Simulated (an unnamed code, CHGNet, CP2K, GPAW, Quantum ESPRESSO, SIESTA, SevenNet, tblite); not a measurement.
## H-capped Ge nanowire along [111] (48 atoms) in other programs, against a plane-wave reference

How near do other programs and methods come to a plane-wave reference for H-capped Ge nanowire along [111] (48 atoms)? A plane-wave run serves as the reference.

Program: the unnamed code. Level of theory: Kohn-Sham DFT, PBE, PAW, plane waves. Results are calculated unless marked as measured.

### Step 1. Set-up

The cell holds 48 atoms: 22 Ge and 26 H. Its edges and angles: a = 15.499 Å, b = 18.815 Å, c = 9.800 Å, α = 90.0°, β = 90.0°, γ = 90.0°. It derives from Ge (diamond-structure). Square section of size parameter 3.53 Å cut from diamond-structure Ge (a = 5.658 Å) along [111], 1 period, broken bonds capped with H, 9 Å of vacuum. Then every atom was moved at random, 0.02 Å r.m.s. a Cartesian component (hydrogen 0.6 of that). Regions: wire, 22 atoms (22 Ge); hydrogen, 26 atoms (26 H). Vacuum lies along a and b. The structure's axis is c.

### Step 2. The reference run

The PAW files are the set soft_2.

File input.yaml:

```yaml
crystal:
  lattice:
    - [15.49929, 0.0, 0.0]
    - [0.0, 18.8146, 0.0]
    - [0.0, 0.0, 9.79994]
  atoms:
    - { symbol: Ge, position: [0.37203, 0.31852, 0.00367] }
    - { symbol: Ge, position: [0.3662, 0.31374, 0.24991] }
    - { symbol: Ge, position: [0.37323, 0.43812, 0.33735] }
    - { symbol: Ge, position: [0.37208, 0.43662, 0.58153] }
    [... 38 atom lines left out ...]
    - { symbol: H, position: [0.70774, 0.72208, 0.94838] }
    - { symbol: H, position: [0.70826, 0.64261, 0.30695] }
    - { symbol: H, position: [0.62748, 0.75957, 0.29941] }
    - { symbol: H, position: [0.5014, 0.70083, 0.63404] }
    - { symbol: H, position: [0.70986, 0.60046, 0.61017] }
    - { symbol: H, position: [0.70884, 0.52236, 0.97006] }
kpoints:
  mp_grid: { grid: [1, 1, 1] }
hamiltonian:
  xc: pbe
scf:
  occupations: { method: fermi_dirac, width: 0.05 }
output:
  forces: true
  eigenvalues: true
  populations: true
```

On the command line:

```console
$ dft run input.yaml --threads 8 --pin off --max-ram 15872MiB --backend cpu --events-out ev --progress --plain --runs-dir out
```

Output:

```text
[...]
Pseudopotentials: kind: paw
Pseudopotential: Ge, paw, valence charge 14, recommended cutoff 420 eV (normal), Ge.paw
Pseudopotential: H, paw, valence charge 1, recommended cutoff 420 eV (normal), H.paw
[...]
Crystal: 48 atoms, lattice volume = 2857.789 Å³
Basis set: ecut = 420 eV, 55893 PW (Γ), exchange–correlation on 216×256×144 points (8 copies of the dense FFT grid, shifted against one another)
Bands: 215, of which v1, the nominal top of the filled ones, is band 167 counted from 1 (166 counted from 0)
Symmetry: 1 space group operations
Space group: P1 (ITA 1), of the structure as read, at distance tolerance 1.4e-4 Å
k-points: 1
[...]
Initial density: superposition of atomic densities (neutral atoms: chi_scale 0, normalization atom), corrected by the library's trained network
Initial wavefunctions: pseudopotential atomic-orbital guess
[...]
SCF iter   1: F=—  HF=-94895.849619 eV  |F-HF|=—  |Δ(HF+E_count)|=         —  Δρ=1.11e-3  dr2=5.76e-2  ethr=1.77e-3  ⟨swp⟩=7.0  Hψ=913  notcnv=0  defer=6
preconditioner: auto → Resta (q_TF=auto, 1.908 Å⁻¹)  ε∞=1.6  [insulator: Δε(μ)=2.876 eV  Ē_g=9.221 eV  σ=0.050 eV  W_gap=1.00  n_scr=338 (ndim 8)  ℏωp=7.4 eV  f_vac=0.711  D(μ)=0.00/eV (n_scr^D=0)  ε∞_Penn≈1.6  vacuum switching on, ρ_ref=6.2e-3 e/Å³]
[...]
SCF iter   7: F=—  HF=-94895.861313 eV  |F-HF|=—  |Δ(HF+E_count)|=   3.80e-4  Δρ=3.23e-6  dr2=8.79e-7  ethr=9.16e-10  ⟨swp⟩=2.0  Hψ=340  notcnv=0  defer=39
SCF iter   8: F=-94895.861314 eV  HF=-94895.861314 eV  |F-HF|=8.60e-8  |Δ(HF+E_count)|=   5.37e-7  Δρ=1.17e-6  dr2=9.93e-8  ethr=2.99e-11  ⟨swp⟩=16.0  Hψ=1369  notcnv=0
SCF 1 converged in 8 iterations: F = -94895.861314 eV  dr2 = 9.93e-8
[...]
SCF converged after 8 iterations
Free energy (F): -94895.861314 eV
Harris-Foulkes:  -94895.861314 eV  (|F-HF|=8.60e-8)
Internal energy: -94895.861314 eV  (E = F + TS)
E sigma→0 (E₀):  -94895.861314 eV
Fermi energy:    -1.384500 eV
--- Per-component energies (eV) ---
[...]
Σ components = -94895.861314   (vs F -94895.861314, Δ=0.00e0)
--- Forces (eV/Å), atoms counted from 1 ---
  atom   1  Ge     0.15856953    -1.22580544    -0.16797797
  atom   2  Ge     0.57086651     1.00130787    -0.12474709
  atom   3  Ge    -0.51114490    -0.39253912    -0.65295432
  atom   4  Ge    -0.60065531     0.47839093     0.29456186
[...]
atom  48  H      0.44115507    -0.20098531     0.22028259
  max |Σ_I F_I| component: 1.68e-4 eV/Å
--- Band table (eV) ---
  k-point 0: bands = ["-26.5792", "-26.5569", "-26.5548", "-26.5347", [... 199 levels ...], "2.6938", "2.7170", "2.7967", "2.8276", "2.8798", "2.9322", "3.0031", "3.1298", "3.1477", "3.2091", "3.2686", "3.2953"]
--- Löwdin populations: 48 sites ---
  site symbol       q [e]
     0     Ge     13.8424
     1     Ge     13.8229
     2     Ge     13.9270
[...]
47      H      1.0237
  spilling = 0.004196 (of n_electrons = 334.000000)
```

Elapsed: 8.4 s, on 8 threads of Arm Neoverse V2, shared host; peak memory 2.4 GiB.

Numbers from this run:

```yaml
free_energy: -94895.8613 eV
free_energy_per_atom: -1976.9971 eV/atom
scf_cycles: 8
r_m_s_force_component: 0.4385 eV/Å
longest_force: 1.669 eV/Å
fermi_energy: -1.384 eV
spacing_of_highest_filled_and_lowest_empty_level: 2.858 eV
spilling_of_the_projection: 0.004196
```

Length of the force by element:

```
element  coordination  atoms  mean length of the force (eV/Å)  spread   least  most
     Ge           all     22                            0.889   0.344   0.222  1.67
      H           all     26                            0.443   0.316  0.0634  1.46
```

Löwdin charges by element (they lack the spilled electrons, 0.029 e an atom on average):

```
element  coordination  atoms  mean charge (e)  spread    least     most
     Ge           all     22           0.0994  0.0586   0.0059    0.177
      H           all     26          -0.0302  0.0055  -0.0439  -0.0212
```

Charge against the make-up of the first shell:

```
Ge neighbours of Ge  atoms  mean charge (e)
                  2      8            0.168
                  3     10            0.081
                  4      4            0.008
```

By region:

```
  region  atoms  mean length of the force (eV/Å)
    wire     22                            0.889
hydrogen     26                            0.443
```

The levels nearest the highest filled one (over half full), pooled over k-points and spins:

```
level less the highest filled one (eV)  occupation
                                 -1.11           2
                                -0.883           2
                                -0.690           2
                                -0.650           2
                                -0.612           2
                                     0           2
                                  2.86           0
                                  2.96           0
                                  3.04           0
                                  3.13           0
                                  3.17           0
                                  3.23           0
```

### Step 3. Local order

Normalised to the volume that the atoms fill. g(r), total and by pair (bins of 0.1 Å):

```
r (Å)  total   H-H   H-Ge  Ge-Ge
 1.35   0.00  0.00   0.00   0.00
 1.45   1.26  0.00   2.54   0.00
 1.55   6.69  2.01  12.30   0.00
 1.65   0.26  0.00   0.52   0.00
 1.75   0.00  0.00   0.00   0.00
 1.85   0.00  0.00   0.00   0.00
 1.95   0.00  0.00   0.00   0.00
 2.05   0.00  0.00   0.00   0.00
 2.15   0.00  0.00   0.00   0.00
 2.25   0.00  0.00   0.00   0.00
 2.35   0.49  0.00   0.00   2.31
 2.45   2.85  1.14   0.00  12.00
 2.55   1.08  1.83   0.00   2.56
 2.65   0.00  0.00   0.00   0.00
 2.75   0.00  0.00   0.00   0.00
 2.85   0.17  0.00   0.33   0.00
 2.95   0.16  0.00   0.32   0.00
 3.05   0.07  0.25   0.00   0.00
 3.15   0.69  2.36   0.00   0.00
 3.25   2.39  0.67   4.42   0.00
 3.35   1.73  0.00   3.48   0.00
 3.45   0.00  0.00   0.00   0.00
 3.55   0.00  0.00   0.00   0.00
 3.65   0.15  0.52   0.00   0.00
 3.75   0.83  2.81   0.00   0.00
 3.85   0.28  0.96   0.00   0.00
 3.95   1.96  1.18   0.17   7.25
 4.05   2.64  2.02   1.67   5.80
 4.15   0.56  0.00   1.13   0.00
 4.25   1.74  0.00   3.50   0.00
 4.35   0.95  0.00   1.92   0.00
 4.45   0.34  1.17   0.00   0.00
 4.55   0.33  1.14   0.00   0.00
 4.65   1.17  0.11   0.00   5.40
 4.75   0.77  0.73   0.00   2.62
 4.85   0.17  0.00   0.29   0.14
 4.95   0.20  0.00   0.39   0.00
 5.05   0.00  0.00   0.00   0.00
 5.15   0.62  0.00   1.24   0.00
 5.25   0.65  0.00   1.30   0.00
 5.35   0.75  0.00   1.50   0.00
 5.45   0.23  0.55   0.14   0.00
 5.55   0.20  0.46   0.00   0.32
 5.65   0.77  1.38   0.00   1.74
```

Bonds by pair of elements; cutoffs follow the first minimum of g(r), held within bounds set by covalent radii, and pairs that aren't listed don't count as bonded:

```
pair A-B  cutoff (Å)  bonds  mean length (Å)  spread (Å)  shortest (Å)  B about A  A about B
    H-Ge        1.89     26             1.53        0.03          1.47          1       1.18
   Ge-Ge        2.93     31             2.45       0.039          2.38       2.82       2.82
```

How many atoms have how many bonded neighbours:

```
element  mean   1   4
     Ge     4   0  22
      H     1  26   0
```

(Part 1 of 2 ends here.)

[Also dropped from logs without a mark: logging warnings of Python, and SIESTA's first energy breakdown and zero terms.]

[Logs are printed without paths, hosts, clocks, repeated set-up lines and the standing remarks that a program may print on its own settings, such as how far it seeks lower states.]

[Hosts, paths, dates, database ids (printed as entryN), source tags and the programs' standing remarks are cut or masked in the printed files.]

[This study's Quantum ESPRESSO runs used version 7.5.]
